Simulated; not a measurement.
# Calculated records

ScAlSe3 (model cell, started as cubic perovskite with Al in the octahedra): the cell at rest. It takes space group Pm-3m (No. 221, cubic). The conventional cell has a = 4.862 Å, b = 4.862 Å, c = 4.862 Å, α = 90.00°, β = 90.00°, γ = 90.00°. Sc has 12 Se at 3.44 Å nearest. Al has 6 Se at 2.43 Å nearest. Se has 2 Al at 2.43 Å and 4 Sc at 3.44 Å nearest. Farther neighbours and most contacts between anions are not listed. The calculation used DFT PBE, scalar-relativistic, plane waves, PAW; PAW set soft_1, with cutoff 420 eV, 8×8×8 k-mesh, Methfessel-Paxton occupations, smearing width 0.2 eV, PAW set soft 1 in one of its runs. The space group after relaxation (within 0.01 Å) is Pm-3m. The lattice constant a is 4.862 Å and the lattice constant b is 4.862 Å. The lattice constant c is 4.862 Å. The volume per atom is 23.0 Å³. It took 3 runs, 16 s in all on 4 threads of Arm Neoverse V2, shared host (the runs of this entry). The forces vanish by symmetry and the pressure is -0.002 GPa, within the tolerances set. The cell now holds 22.98 Å³/atom. The relaxation keeps the symmetry of its start, so it says nothing on stability against lower symmetry. The structure was built from a prototype and need not be the compound's stable phase. The starting cell was built on a prototype and not taken from a measurement, so the phase need not exist.

[Hosts, paths, dates, database ids (printed as entryN), source tags and the programs' standing remarks are cut or masked in the printed files.]
